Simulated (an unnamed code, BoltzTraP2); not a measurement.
# Band extrema and thermoelectric coefficients of KLuSe2 (invented, CuAu-ordered zincblende type), part 2 of 3

Wanted: the gap, valleys, effective masses and constant-relaxation-time transport of KLuSe2 (invented, CuAu-ordered zincblende type).

unnamed code; DFT PBEsol, scalar-relativistic, plane waves, PAW.

So far, gap on the ground-state mesh (eV): step 2 (a first look on a coarse mesh) 1.51; step 3 (relaxing cell and atoms) 2.46; step 4 (relaxing cell and atoms, k-mesh 6×6×4, smearing width 0.02 eV) 2.45. The relaxed cell has a = 4.345, c = 7.664 Å (conventional setting).

### Step 5. Tighter thresholds

The runs that follow take small differences, which need a base closer to rest than an ordinary relaxation gives.

File input.yaml:

```yaml
crystal:
  lattice:
    - [4.3454923398, 0.0, 0.0]
    - [0.0, 4.3454923398, 0.0]
    - [0.0, 0.0, 7.663614254]
  atoms:
    - { symbol: K, position: [0.0, 0.0, 0.0] }
    - { symbol: Lu, position: [0.5, 0.5, 0.5] }
    - { symbol: Se, position: [0.0, 0.5, 0.3008164404] }
    - { symbol: Se, position: [0.5, 0.0, 0.6991835596] }
kpoints:
  mp_grid: { grid: [6, 6, 4] }
hamiltonian:
  xc: pbesol
scf:
  occupations: { method: fixed }
output:
  forces: true
  stress: true
  eigenvalues: true
relax:
  adjacent_minimum: "off"
  f_tol: 0.001
  max_steps: 60
  cell: { stress_tol: 0.01 }
```

On the command line:

```
dft run input.yaml --threads 2 --pin off --max-ram 5120MiB --backend cpu --events-out ev --progress --plain --runs-dir out
```

Numbers of over 12 decimals in the logs are rounded to 6 here.

The program printed:

```text
[...]
Crystal: 4 atoms, lattice volume = 144.714 Å³
Basis set: ecut = 420 eV, 2841 PW (Γ), exchange–correlation on 60×60×108 points (8 copies of the dense FFT grid, shifted against one another)
Bands: 40, of which v1, the nominal top of the filled ones, is band 33 counted from 1 (32 counted from 0)
Symmetry: 8 space group operations
[...]
k-points: 30 of 144 (time reversal used)
[...]
--- Relaxed structure (4 steps of the walk, 4 accepted, 1 SCFs on fresh bases) ---
[...]
cell:  # Å, volume = 144.8032 Å³
    - [4.344000, 0.0, 0]
    - [0.0, 4.344000, 0.0]
    - [0, 0.0, 7.673589]
  atoms:
    - { symbol: K, position: [0, 0.0, 0] }
    - { symbol: Lu, position: [0.5, 0.5, 0.500000] }
    - { symbol: Se, position: [0, 0.5, 0.300827] }
    - { symbol: Se, position: [0.5, 0.0, 0.699173] }
[key lines of the parts left out:]
SCF converged after 9 iterations
Free energy (F): -26981.522522 eV
Fermi energy:    4.429754 eV
P = ⅓ Tr σ = -0.0014 GPa (-0.014 kbar)
```

It took 22 s on 2 threads of Intel Xeon 6975P-C (Granite Rapids), shared host; peak memory 0.55 GiB.

Relaxation path:

| step | energy less that of the first step (eV) | largest force component (eV/Å) | pressure (GPa) | volume (Å³) |
| --- | --- | --- | --- | --- |
| 1 | 0.0000 | 0.0018 | 0.02 | 144.71 |
| 2 | 0.0000 | 0.0050 | -0.01 | 144.80 |
| 3 | 0.0000 | 0.0014 | -0.01 | 144.84 |
| 4 | 0.0000 | 0.0001 | 0.00 | 144.80 |
| 5* | 0.0000 | 0.0001 | 0.00 | 144.80 |

Relaxation steps marked * repeat the geometry before them on a plane-wave basis chosen anew for their cell, so energy and pressure can jump there.

The run keeps the 8 symmetry operations that it works with, so distortions that break them were not tested.

| conventional cell, symmetrised | before | after | change |
| --- | --- | --- | --- |
| a (Å) | 4.345 | 4.344 | -0.0 % |
| b (Å) | 4.345 | 4.344 | -0.0 % |
| c (Å) | 7.664 | 7.674 | +0.1 % |
| volume (Å³/atom) | 36.18 | 36.20 | +0.1 % |

Final coordinates:

```xyz
4
Lattice="4.3440 0.0000 0.0000 0.0000 4.3440 0.0000 0.0000 0.0000 7.6736" Properties=species:S:1:pos:R:3 pbc="T T T"
K     0.0000    0.0000    0.0000
Lu    2.1720    2.1720    3.8368
Se    0.0000    2.1720    2.3084
Se    2.1720    0.0000    5.3652
```

Numbers from this step:

```
pressure                            : -0.001445 GPa
volume per atom                     : 36.20 Å³
gap on the ground-state mesh        : 2.449 eV
direct gap on the ground-state mesh : 2.449 eV
```

The cell grew by 0.1 % in volume.

### Step 6. Bands over the whole zone

Transport needs the bands over the whole zone. They are solved at fixed density on 14×14×8 points, with empty bands.

File input.yaml:

```yaml
crystal:
  lattice:
    - [4.3440003347, 0.0, 0.0]
    - [0.0, 4.3440003347, 0.0]
    - [0.0, 0.0, 7.6735894782]
  atoms:
    - { symbol: K, position: [0.0, 0.0, 0.0] }
    - { symbol: Lu, position: [0.5, 0.5, 0.5] }
    - { symbol: Se, position: [0.0, 0.5, 0.300826761] }
    - { symbol: Se, position: [0.5, 0.0, 0.699173239] }
kpoints:
  mp_grid: { grid: [6, 6, 4] }
  band_path:
    path:
      - [[0.0, 0.0, 0.0], [0.0, 0.5, 0.0], [0.5, 0.5, 0.0], [0.0, 0.0, 0.0], [0.0, 0.0, 0.5], [0.0, 0.5, 0.5], [0.5, 0.5, 0.5], [0.0, 0.0, 0.5]]
      - [[0.0, 0.5, 0.0], [0.0, 0.5, 0.5]]
      - [[0.5, 0.5, 0.0], [0.5, 0.5, 0.5]]
    npoints: 8
hamiltonian:
  xc: pbesol
scf:
  occupations: { method: gaussian, width: 0.01 }
  n_extra_bands: 10
output:
  eigenvalues: true
  boltztrap: { nscf_kmesh: [14, 14, 8] }
checkpoint:
  read: start.run
  write: ck
  compress: false
  write_wavefunctions: false
  write_every: 100000
```

The program printed:

```text
Warning: checkpoint.read: basis.xc_grid differs: saved 2, current 1 (points along each axis for each point of the dense box; where the key is left out runs that use forces, runs that use the stress, dielectric runs by a finite field, finite-displacement phonons, runs of phonons.displacement_patterns under a GGA or a meta-GGA, phonons by method: dfpt, dielectric runs by the response, runs on support functions, runs on [...]
[...]
Crystal: 4 atoms, lattice volume = 144.803 Å³
Basis set: ecut = 420 eV, 2841 PW (Γ)
Bands: 43, of which v1, the nominal top of the filled ones, is band 33 counted from 1 (32 counted from 0)
Symmetry: 8 space group operations
[...]
k-points: 30 of 144 (time reversal used)
[...]
SCF iter   2: F=-26981.522546 eV  HF=-26981.522546 eV  |F-HF|=5.42e-10  |Δ(HF+E_count)|=   5.44e-8  Δρ=4.37e-7  dr2=2.93e-10  ethr=2.21e-12  ⟨swp⟩=8.7  Hψ=6962  notcnv=0
SCF 1 converged in 2 iterations: F = -26981.522546 eV  dr2 = 2.93e-10
[...]
NSCF: frozen V_eff on 75 k-points
[...]
SCF converged after 2 iterations
Free energy (F): -26981.522546 eV
[...]
Internal energy: -26981.522546 eV  (E = F + TS)
E sigma→0 (E₀):  -26981.522546 eV
Fermi energy:    5.654413 eV
[...]
--- Band table (eV; the first three rows and the last of 30) ---
  k-point 0: bands = [... 29 lower, 3.2325, 3.2325, 4.4298, 4.4298, 6.8790, 7.9439, 8.0253, 8.8670, ... 6 higher]
  k-point 1: bands = [... 29 lower, 3.2385, 3.2385, 4.4177, 4.4177, 7.1238, 8.0063, 8.1898, 8.8691, ... 6 higher]
  k-point 2: bands = [... 29 lower, 3.2446, 3.2446, 4.4055, 4.4055, 7.3936, 7.9930, 8.6701, 8.8713, ... 6 higher]
  k-point 29: bands = [... 29 lower, 3.0961, 3.7567, 3.7567, 3.8125, 7.2091, 7.2091, 8.6187, 8.8240, ... 6 higher]
```

It took 25 s on 2 threads; peak memory 0.82 GiB; 50 s of CPU time.

Electronic bands along the path, in eV, zero at the Fermi level of the run; v1 is the highest filled band, c1 the lowest empty one:

| point | v4 | v3 | v2 | v1 | c1 | c2 | c3 | c4 |
| --- | --- | --- | --- | --- | --- | --- | --- | --- |
| Γ | -2.42 | -2.42 | -1.23 | -1.23 | 1.23 | 2.29 | 2.37 | 3.21 |
| halfway | -2.38 | -2.35 | -1.91 | -1.27 | 2.18 | 2.56 | 2.70 | 3.15 |
| X | -2.61 | -2.28 | -2.05 | -1.31 | 2.72 | 3.08 | 3.23 | 3.35 |
| halfway | -2.46 | -2.27 | -1.97 | -1.53 | 2.06 | 2.10 | 2.88 | 3.46 |
| M | -2.43 | -1.90 | -1.90 | -1.53 | 1.55 | 1.55 | 2.76 | 3.16 |
| halfway | -2.49 | -2.29 | -2.17 | -1.49 | 2.21 | 2.23 | 2.88 | 3.46 |
| Γ | -2.42 | -2.42 | -1.23 | -1.23 | 1.23 | 2.29 | 2.37 | 3.21 |
| halfway | -2.42 | -2.42 | -1.24 | -1.24 | 1.47 | 2.35 | 2.54 | 3.21 |
| Z | -2.41 | -2.41 | -1.25 | -1.25 | 1.74 | 2.34 | 3.02 | 3.22 |
| halfway | -2.61 | -2.35 | -1.77 | -1.28 | 2.33 | 2.91 | 2.92 | 3.19 |
| R | -2.57 | -2.28 | -1.80 | -1.32 | 2.79 | 3.12 | 3.30 | 3.34 |
| halfway | -2.52 | -2.26 | -1.93 | -1.67 | 2.08 | 2.20 | 2.92 | 3.67 |
| A | -2.56 | -1.90 | -1.90 | -1.84 | 1.55 | 1.55 | 2.96 | 3.17 |
| halfway | -2.59 | -2.33 | -2.04 | -1.58 | 2.31 | 2.40 | 3.11 | 3.49 |
| Z | -2.41 | -2.41 | -1.25 | -1.25 | 1.74 | 2.34 | 3.02 | 3.22 |
| jump to X | -2.61 | -2.28 | -2.05 | -1.31 | 2.72 | 3.08 | 3.23 | 3.35 |
| halfway | -2.59 | -2.28 | -1.91 | -1.32 | 2.75 | 3.09 | 3.28 | 3.33 |
| R | -2.57 | -2.28 | -1.80 | -1.32 | 2.79 | 3.12 | 3.30 | 3.34 |
| jump to M | -2.43 | -1.90 | -1.90 | -1.53 | 1.55 | 1.55 | 2.76 | 3.16 |
| halfway | -2.49 | -1.90 | -1.90 | -1.68 | 1.55 | 1.55 | 2.83 | 3.37 |
| A | -2.56 | -1.90 | -1.90 | -1.84 | 1.55 | 1.55 | 2.96 | 3.17 |

The path shows a direct gap of 2.45 eV (valence top at Γ, conduction bottom at Γ).

### Step 7. Effective masses

The curvature is taken from levels at small steps around each extremum, in 13 directions and at two step lengths.

input.yaml, the sections that differ from step 6:

```yaml
kpoints:
  mp_grid: { grid: [6, 6, 4] }
output:
  eigenvalues: true
  eigenstates:
    kpoints:
      - [0.0, 0.0, 0.0]
      - [0.005530953, 0.0, 0.0]
      - [0.0, 0.005530953, 0.0]
      - [0.0, 0.0, 0.009770318]
      - [0.003910974, 0.003910974, 0.0]
      - [0.003910974, -0.003910974, 0.0]
      - [0.003910974, 0.0, 0.006908658]
      - [0.003910974, 0.0, -0.006908658]
      [... 204 more points cut here ...]
# crystal, hamiltonian, scf, checkpoint: as in step 6
```

The program printed:

```text
[...]
Crystal: 4 atoms, lattice volume = 144.803 Å³
Basis set: ecut = 420 eV, 2841 PW (Γ)
Bands: 43, of which v1, the nominal top of the filled ones, is band 33 counted from 1 (32 counted from 0)
Symmetry: 8 space group operations
[...]
k-points: 30 of 144 (time reversal used)
[...]
SCF iter   2: F=-26981.522546 eV  HF=-26981.522546 eV  |F-HF|=5.42e-10  |Δ(HF+E_count)|=   5.44e-8  Δρ=4.37e-7  dr2=2.93e-10  ethr=2.21e-12  ⟨swp⟩=8.7  Hψ=6962  notcnv=0
SCF 1 converged in 2 iterations: F = -26981.522546 eV  dr2 = 2.93e-10
[...]
SCF converged after 2 iterations
Free energy (F): -26981.522546 eV
[...]
Internal energy: -26981.522546 eV  (E = F + TS)
E sigma→0 (E₀):  -26981.522546 eV
Fermi energy:    5.654413 eV
[...]
--- Band table (eV; the first three rows and the last of 30) ---
  k-point 0: bands = [... 29 lower, 3.2325, 3.2325, 4.4298, 4.4298, 6.8790, 7.9439, 8.0253, 8.8670, ... 6 higher]
  k-point 1: bands = [... 29 lower, 3.2385, 3.2385, 4.4177, 4.4177, 7.1238, 8.0063, 8.1898, 8.8691, ... 6 higher]
  k-point 2: bands = [... 29 lower, 3.2446, 3.2446, 4.4055, 4.4055, 7.3936, 7.9930, 8.6701, 8.8713, ... 6 higher]
  k-point 29: bands = [... 29 lower, 3.0961, 3.7567, 3.7567, 3.8125, 7.2091, 7.2091, 8.6187, 8.8240, ... 6 higher]
```

It took 24 s on 2 threads; peak memory 0.9 GiB.

Numbers from this step:

```
gap                             : 2.449 eV
least direct gap at the extrema : 2.449 eV
```

Principal masses from central differences at 0.008 and 0.03 1/Å; none where several bands meet, where no mass tensor could be fitted or where the gap at the point is too small for a parabola. Band extrema:

| band | point | k1 | k2 | k3 | valleys in the zone | degeneracy | E - E_VBM (eV) | direct gap there (eV) | m1 (m_e) | m2 (m_e) | m3 (m_e) | DOS mass of one valley (m_e) | conductivity mass (m_e) | non-parabolicity (1/eV) |
| --- | --- | --- | --- | --- | --- | --- | --- | --- | --- | --- | --- | --- | --- | --- |
| conduction | Γ | 0 | 0 | 0 | 1 | 1 | 2.449 | 2.449 | 0.333 | 0.333 | 0.543 | 0.392 | 0.382 | - |
| conduction | M | -0.5 | -0.5 | 0 | 1 | 2 | 2.772 | 3.078 | - | - | - | - | - | - |
| valence | Γ | 0 | 0 | 0 | 1 | 2 | 0 | 2.449 | - | - | - | - | - | - |
| valence | M | -0.5 | -0.5 | 0 | 1 | 1 | -0.3057 | 3.078 | 0.903 | 7.26 | 7.26 | 3.63 | 2.17 | - |

Cartesian directions of the cell. Directional masses, by row:

| band | point | branch from the edge | offset from the edge (eV) | m along 100 (m_e) | m along 010 (m_e) | m along 001 (m_e) | m along 110 (m_e) | m along 101 (m_e) | m along 011 (m_e) | m along 111 (m_e) |
| --- | --- | --- | --- | --- | --- | --- | --- | --- | --- | --- |
| conduction | Γ | 1 | 0 | 0.333 | 0.333 | 0.543 | 0.333 | 0.413 | 0.413 | 0.382 |
| conduction | M | 1 | 0 | 1.39 | 1.39 | 34.8 | 1.27 | 2.68 | 2.68 | 1.87 |
| conduction | M | 2 | 0 | 0.853 | 0.853 | 34.8 | 0.909 | 1.66 | 1.66 | 1.34 |
| valence | Γ | 1 | 0 | 9.99 | 9.99 | 10.8 | 2.12 | 10.4 | 10.4 | 2.9 |
| valence | Γ | 2 | 0 | 0.453 | 0.453 | 10.8 | 0.545 | 0.874 | 0.874 | 0.801 |
| valence | M | 1 | 0 | 7.23 | 7.23 | 0.903 | 7.26 | 1.61 | 1.61 | 2.17 |

Band alignment, in eV, zero at the valence-band maximum:

|  | energy (eV) |
| --- | --- |
| conduction Γ | 2.45 |
| conduction M | 2.77 |
| conduction M | 2.77 |
| valence Γ | 0.00 |
| valence Γ | 0.00 |
| valence M | -0.31 |

The refined gap is 2.449 eV, within a few meV of the value on the ground-state mesh. Spin–orbit coupling is left out, and with these heavy atoms it can move the edges and change the masses.

(Continued in part 3 of 3.)

[Launcher and loader lines and one remark on files are left out of these logs.]

[Logs are printed without paths, hosts, clocks, repeated set-up lines and the standing remarks that a program may print on its own settings, such as how far it seeks lower states.]

[Hosts, paths, dates, database ids (printed as entryN), source tags and the programs' standing remarks are cut or masked in the printed files.]
